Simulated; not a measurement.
**Sb on Ru(0001), hcp start, 2x2 cell: photoemission fingerprints**

What would XPS and UPS show for Sb on Ru(0001), hcp start, 2x2 cell? Spin–orbit coupling is left out of the bands throughout.

Calculated with an electronic-structure code; DFT, PBE, plane-wave PAW, scalar-relativistic; PAW set soft_1.

Report form: the programs' logs are mostly left out.

## 1. The structure

The cell holds 4 atoms: 4 Ru. Its edges and angles: a = 2.720 Å, b = 2.720 Å, c = 21.420 Å, α = 90.0°, β = 90.0°, γ = 60.0°. It derives from Ru. Vacuum lies along c.

## 2. The clean face

The clean face is the reference for what the added atoms change.

Contents of input.yaml:

```yaml
crystal:
  lattice:
    - [2.72, 0.0, 0.0]
    - [1.36, 2.3555890983, 0.0]
    - [0.0, 0.0, 21.42]
  atoms:
    - { symbol: Ru, position: [0.0, 0.0, 0.649859944] }
    - { symbol: Ru, position: [0.666666667, 0.666666667, 0.549953315] }
    - { symbol: Ru, position: [0.0, 0.0, 0.450046685] }
    - { symbol: Ru, position: [0.666666667, 0.666666667, 0.350140056] }
kpoints:
  mp_grid: { grid: [18, 18, 1] }
scf:
  occupations: { method: fermi_dirac, width: 0.05 }
  n_extra_bands: 12
hamiltonian:
  xc: pbe
  pseudopotentials: { kind: paw, paw: { folder: soft_1 } }
output:
  forces: true
  write_potential: true
  volumetric_format: []
  dos:
    projected: true
    de: 0.05
    e_range: [-30, 12]
    method: { smearing: { sigma: 0.1, scheme: gaussian } }
efield:
  axis: 3
  dipole_correction: true
relax:
  f_tol: 0.03
  max_steps: 50
  constraints: [{ sites: [2, 3] }]
```

Started as:

```bash
dft run input.yaml --threads 8 --pin off --max-ram 40960MiB --backend cuda --events-out ev --progress --plain --runs-dir out
```

Wall time 4.8 s (1 × NVIDIA GB200 with 8 threads of Arm Neoverse V2, shared host); peak memory 1.3 GiB; 10 s of CPU time.

Step by step:

```tsv
step	energy less that of the first step (eV)	largest force component (eV/Å)
1	0.0000	0.5829
2	-0.0115	0.4065
3	-0.0197	0.0171
4	-0.0197	0.0172
```

The run keeps the 6 symmetry operations that it works with, so distortions that break them were not tested.

The atoms that moved most (Å):

```tsv
atom	dx	dy	dz	length
Ru1	0.000	0.000	-0.062	0.062
```

The relaxed structure:

```xyz
4
Lattice="2.7200 0.0000 0.0000 1.3600 2.3556 0.0000 0.0000 0.0000 21.4200" Properties=species:S:1:pos:R:3
Ru    0.0000    0.0000   13.8579
Ru    2.7200    1.5704   11.7847
Ru    0.0000    0.0000    9.6400
Ru    2.7200    1.5704    7.5000
```

Numbers from this step:

* free energy: -23512.8137 eV
* energy at zero smearing: -23512.7936 eV
* smearing term TS: 0.04026 eV
* Fermi energy: 6.248 eV
* symmetry operations: 6
* zero of energy: Fermi level
* share of occupied states in no projected shell: 0.0131 of the occupied states in the window
* DOS at the Fermi level: 4.880 states/eV/cell
* work function, upper face: 5.035 eV
* work function, lower face: 5.077 eV

Maxima picked by a test of local sharpness, so broad peaks and shoulders can be missing; peaks within 0.45 eV of a curve's cut are left out. Valence peaks, by row:

```tsv
photon energy (eV)	binding energy (eV)	height (% of the maximum within 13 eV)	main shell	its share (%)
21.2	4.2	67.21	Ru 4d	99.93
21.2	1.9	100	Ru 4d	99.94
21.2	0.5	58.8	Ru 4d	99.92
40.8	4.2	64.95	Ru 4d	99.92
40.8	1.9	100	Ru 4d	99.95
40.8	0.5	58.15	Ru 4d	99.92
1487	4.2	68.09	Ru 4d	98.45
1487	1.9	100	Ru 4d	98.94
1487	0.5	59.39	Ru 4d	98.52
8048	4.3	71.35	Ru 4d	85.87
8048	1.85	100	Ru 4d	90.56
8048	0.45	61.43	Ru 4d	87.53
```

The planar mean, electrostatic potential oscillates, so the rows of the table below give means over windows of 1 Å about each position, cut where the curve ends. Its maxima inside the range that stand out by 2 % of the span (Å: eV): 8.6: -1.85, 10.7: -1.90, 12.8: -2.53. Its minima: 7.4: -26.9, 9.7: -27.4, 11.8: -27.4, 13.8: -27.1.

From the Fermi level. Planar mean, electrostatic potential against z; means over each step:

```tsv
z (Å)	planar mean, electrostatic potential (eV)
0	5.06
1	5.07
2	5.08
3	5.08
4	5.06
5	4.93
6	3.19
7	-14.6
8	-15.0
9	-11.8
10	-18.6
11	-8.84
12	-21.5
13	-7.94
14	-21.8
15	7.2e-4
16	4.66
17	5.00
18	5.03
19	5.03
20	5.04
21	5.05
```

Recipe: projected DOS times atomic cross section and asymmetry factor (unpolarised light, 45° from the beam), occupied states only, Fermi edge at 300 K, a Lorentzian width of 0.05 eV growing by 0.05 eV per eV of binding energy, and a resolution of 0.6 eV. Each atom is damped by exp[−depth/(λ cos θ)], θ = 30° from the normal, λ from the universal curve. Curves are cut 10 eV under the photon energy, above any shell that the free atom's threshold puts out of reach, or at the lower edge of the window: 9.2 eV at 21.2 eV, 9.2 eV at 40.8 eV, 9.2 eV at 1486.7 eV and 9.2 eV at 8047.8 eV. Matrix elements of the solid and inelastic losses aren't modelled, nor non-dipole terms, which matter above 3 keV.

Share of each shell in the spectrum's area (%), by photon energy:

```tsv
shell	21.2 eV	40.8 eV	1486.7 eV	8047.8 eV
Ru 5s	0.0	0.1	1.7	14.5
Ru 4d	99.9	99.9	98.2	84.9
```

At the Fermi level the DOS is 4.88 states/eV a cell, and on the broadened curves Ru 4d holds 92 % of the total there.

## 3. Relaxing the atoms

System of this step: SbRu16. The cell holds 17 atoms: 1 Sb and 16 Ru. Its edges and angles: a = 5.440 Å, b = 5.440 Å, c = 23.170 Å, α = 90.0°, β = 90.0°, γ = 60.0°. It derives from Ru. How the cell was made: adsorbate; added: Sb; site: hcp; coverage 0.25 monolayer; cell: 2x2; on one face. Regions: ad, 1 atom (1 Sb); L1, 4 atoms (4 Ru); L2, 4 atoms (4 Ru); L3, 4 atoms (4 Ru); rest, 4 atoms (4 Ru). Vacuum lies along c.

Levels and vacuum steps follow bond lengths, so the atoms are relaxed first. 8 atoms are held to stand for the bulk. A dipole correction cancels the field between unlike faces.

Contents of input.yaml:

```yaml
crystal:
  lattice:
    - [5.44, 0.0, 0.0]
    - [2.72, 4.7111781966, 0.0]
    - [0.0, 0.0, 23.17]
  atoms:
    - { symbol: Sb, position: [0.336286475, 0.333333333, 0.676305568] }
    - { symbol: Ru, position: [0.0, 0.0, 0.600776867] }
    - { symbol: Ru, position: [0.5, 0.0, 0.600776867] }
    - { symbol: Ru, position: [0.0, 0.5, 0.600776867] }
    - { symbol: Ru, position: [0.5, 0.5, 0.600776867] }
    - { symbol: Ru, position: [0.833333333, 0.333333333, 0.508416055] }
    - { symbol: Ru, position: [0.333333333, 0.333333333, 0.508416055] }
    - { symbol: Ru, position: [0.833333333, 0.833333333, 0.508416055] }
    - { symbol: Ru, position: [0.333333333, 0.833333333, 0.508416055] }
    - { symbol: Ru, position: [0.0, 0.0, 0.416055244] }
    - { symbol: Ru, position: [0.5, 0.0, 0.416055244] }
    - { symbol: Ru, position: [0.0, 0.5, 0.416055244] }
    - { symbol: Ru, position: [0.5, 0.5, 0.416055244] }
    - { symbol: Ru, position: [0.833333333, 0.333333333, 0.323694432] }
    - { symbol: Ru, position: [0.333333333, 0.333333333, 0.323694432] }
    - { symbol: Ru, position: [0.833333333, 0.833333333, 0.323694432] }
    - { symbol: Ru, position: [0.333333333, 0.833333333, 0.323694432] }
kpoints:
  mp_grid: { grid: [6, 6, 1] }
scf:
  occupations: { method: fermi_dirac, width: 0.05 }
  n_extra_bands: 14
hamiltonian:
  xc: pbe
  pseudopotentials: { kind: paw, paw: { folder: soft_1 } }
output:
  forces: true
  write_potential: true
  volumetric_format: []
efield:
  axis: 3
  dipole_correction: true
relax:
  f_tol: 0.03
  max_steps: 45
  constraints: [{ sites: [9, 10, 11, 12, 13, 14, 15, 16] }]
```

Wall time 6 s (1 × NVIDIA GB200 with 8 threads); peak memory 1.4 GiB; 20 s of CPU time.

Step by step:

```tsv
step	energy less that of the first step (eV)	largest force component (eV/Å)
1	0.0000	8.5925
2	-1.4614	1.6050
3	-1.5577	0.2199
4	-1.5652	0.0419
5	-1.5656	0.0083
```

The atoms that moved most (Å):

```tsv
atom	dx	dy	dz	length
Sb1	-0.015	0.000	0.316	0.316
Ru5	0.067	0.038	-0.025	0.081
Ru3	0.000	-0.077	-0.025	0.081
Ru4	-0.066	0.038	-0.025	0.080
Ru2	0.000	0.000	-0.064	0.064
Ru7	0.000	0.000	0.011	0.011
Ru9	0.002	-0.001	-0.005	0.006
Ru6	0.000	0.002	-0.005	0.005
```

Numbers from this step:

```yaml
free_energy: -100537.5364 eV
energy_at_zero_smearing: -100537.4563 eV
smearing_term_ts: 0.1602 eV
fermi_energy: 6.179 eV
symmetry_operations: 1
work_function_upper_face: 4.674 eV
work_function_lower_face: 5.115 eV
```

The relaxation ends 92 meV an atom lower, with a largest force component of 0.0083 eV/Å on the free atoms. For the work function, upper face, step 2 gave 5.03 eV; this run, with 17 atoms, gives 4.67 eV (-7 %).

(Part 1 of 3 ends here.)

[Logs are printed without paths, hosts, clocks, repeated set-up lines and the standing remarks that a program may print on its own settings, such as how far it seeks lower states.]

[Hosts, paths, dates, database ids (printed as entryN), source tags and the programs' standing remarks are cut or masked in the printed files.]

[Maps of the electrostatic potential energy from the program leave out the sawtooth potential of an applied field or a dipole correction, so their vacuum need not be flat; work functions include it.]
